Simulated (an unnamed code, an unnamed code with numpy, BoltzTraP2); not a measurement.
# B2SbAs (invented, CuAu-ordered zincblende type): hole mobility, acoustic against temperature, fitted and tested on a withheld row

System: B2SbAs (invented, CuAu-ordered zincblende type), 1 As, 1 Sb and 2 B in the cell, space group P-4m2. Cell as run: a = 3.530, b = 3.530, c = 5.015 Å, angles 90.0, 90.0, 90.0°, 4 atoms. From the study “B2SbAs (invented, CuAu-ordered zincblende type): polar coupling, polarons and model mobilities”.

Method: DFT PBEsol, scalar-relativistic, plane waves, PAW (unnamed code). Settings shared by all rows: cutoff 420 eV. The relaxation-time mobilities include in-scattering, computed again from the inputs after a first pass without it. Two models stand side by side: the polaron model dresses the carrier and counts polar modes alone, while the relaxation-time model keeps the bare mass and adds acoustic and impurity scattering, so their mobilities need not agree. Hellwarth's formula also reads low where kT is well under the phonon energy, by about 3kT/2ħω. These are closed-form models on parabolic, isotropic bands, good for trends.

Models at n = N_ionised = 1e16 cm^-3; no intervalley or optical deformation scattering.

The table, with one value held back:

```csv
temperature (K),"hole mobility, acoustic (cm²/Vs)"
100,84600
150,46100
200,29900
300,16300
400,10600
500,?
700,4570
```

Q: Fit the rows given and predict the hole mobility, acoustic at temperature = 500 K.

**Law.** Phonon-limited mobilities often follow a power of the temperature over a limited range, a straight line of ln μ against ln T. Only rows from 200 K up are used. In symbols, ln μ = c0 + c1 ln T, with hole mobility, acoustic in cm²/Vs.

**Fit.** Least squares on 4 rows: the means are 5.88617 for ln T and 9.4251 for ln μ; the sums about the means are Sxx = 0.832076 and Sxy = -1.2475. So c1 = Sxy/Sxx = -1.4993 and c0 = 9.4251 − c1 × 5.88617 = 18.25.

| temperature (K) | ln T | ln μ | computed | fit | computed − fit |
| --- | --- | --- | --- | --- | --- |
| 200 | 5.2983 | 10.3056 | 29900 | 29919.3 | -19.3 |
| 300 | 5.7038 | 9.6989 | 16300 | 16289.8 | 10.2 |
| 400 | 5.9915 | 9.2686 | 10600 | 10582.4 | 17.6 |
| 700 | 6.5511 | 8.4273 | 4570 | 4573.1 | -3.1 |

The exponent is c1 = -1.5, so μ goes as T^-1.5 over this range. This recovers the T^(−3/2) law that the deformation-potential formula has built in.

**Prediction.** At temperature = 500 K, ln T = 6.2146, the fit gives ln μ = 8.9325, so the law predicts 7573.8 cm²/Vs. The computed value is 7570 cm²/Vs, 3.8 below the prediction (0.1 % of it). The row lies between fitted rows, so this is an interpolation.

Wall times in the study that this comes from, which may hold more runs than are used here (PBEsol, B2SbAs, 4 atoms), all on 2 threads of Intel Xeon Platinum 8259CL at 2.50GHz (Skylake/Cascade Lake), shared host:

| program | run | k-mesh | cutoff | dense mesh | runs | wall time |
| --- | --- | --- | --- | --- | --- | --- |
| unnamed code | SCF | 6×6×4 | 420 eV | – | 1 | 2 s |
| unnamed code | cell relaxation | 6×6×4 | 420 eV | – | 1 | 12 s |
| unnamed code | cell relaxation | 8×8×6 | 420 eV | – | 2 | 18 to 24 s each |
| unnamed code | SCF, dense-mesh levels and bands, from a saved state | 8×8×6 | 420 eV | 16×16×12 | 1 | 20 s |
| unnamed code | SCF and states at listed k-points, from a saved state | 8×8×6 | 420 eV | – | 3 | 6.3 to 14 s each |
| BoltzTraP2 | BoltzTraP2 interpolation and integration | – | – | 16×16×12 | 1 | 8.6 s |
| unnamed code | relaxation of atoms and states at listed k-points | 6×6×4 | 420 eV | – | 6 | 5 to 13 s each |
| unnamed code | DFPT phonons | 8×8×6 | 420 eV | – | 1 | 2.6 min |

[Launcher and loader lines and one remark on files are left out of these logs.]

[Logs are printed without paths, hosts, clocks, repeated set-up lines and the standing remarks that a program may print on its own settings, such as how far it seeks lower states.]

[Hosts, paths, dates, database ids (printed as entryN), source tags and the programs' standing remarks are cut or masked in the printed files.]
